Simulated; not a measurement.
Entries from a set of simulations; values are calculated unless marked as measured.

### SiC (model cell, started as layered BN type): from the cell to its phonons

It takes space group P6_3/mmc (No. 194, hexagonal). Conventional cell: a = 3.168 Å, b = 3.168 Å, c = 4.686 Å, α = 90.00°, β = 90.00°, γ = 120.00°. Nearest to Si lie 3 C at 1.83 Å. Nearest to C lie 3 Si at 1.83 Å. Farther neighbours are not listed.

```yaml
method: DFT PBEsol, scalar-relativistic, plane waves, PAW
program: unnamed code
settings_of_one_run: cutoff 420 eV, 15×15×8 k-mesh, 3×3×2 q-mesh, Methfessel-Paxton occupations, smearing width 0.15 eV
cost: 2 runs, 46 s in all on 4 threads of AMD EPYC 9R45 (Zen 5), shared host (the runs of this entry)
notes: The structure was built from a prototype and need not be the compound’s stable phase. The program’s warnings: eigensolver not converged, phonon interpolation lacks quadrupole term and vibrations at or below zero. With no gap, or one that is small against the smearing, the frequencies hang on the k mesh and the smearing, most of all near Kohn anomalies. A phonon run warned that its eigensolver left some bands unconverged in a pass. The starting cell was built on a prototype and not taken from a measurement, so the phase need not exist. These are harmonic frequencies at zero temperature: anharmonic shifts, linewidths and thermal expansion are left out.
space_group_within_0p01_a: P6_3/mmc
volume_per_atom: 10.2 Å³
electronic_character: no gap on this mesh
highest_optical_mode_at_the_zone_centre_no_lo_to_term: 925 cm⁻¹
lowest_optical_zone_centre_mode: -593 cm⁻¹
lowest_mode_on_the_q_mesh_acoustic_modes_at_gamma_apart: -593 cm⁻¹
highest_frequency_on_the_path_or_at_a_solved_wavevector: 973 cm⁻¹
imaginary_modes_on_the_3x3x2_q_mesh: yes
```

Modes are clearly imaginary (beyond 10i cm⁻¹) at 3 of the 6 irreducible wavevectors, most at Γ (592.9i cm⁻¹), so this structure is not a minimum of the energy. The optical modes at Γ span -593 to 925 cm⁻¹ (negative means imaginary).

[Logs are printed without paths, hosts, clocks, repeated set-up lines and the standing remarks that a program may print on its own settings, such as how far it seeks lower states.]

[Hosts, paths, dates, database ids (printed as entryN), source tags and the programs' standing remarks are cut or masked in the printed files.]
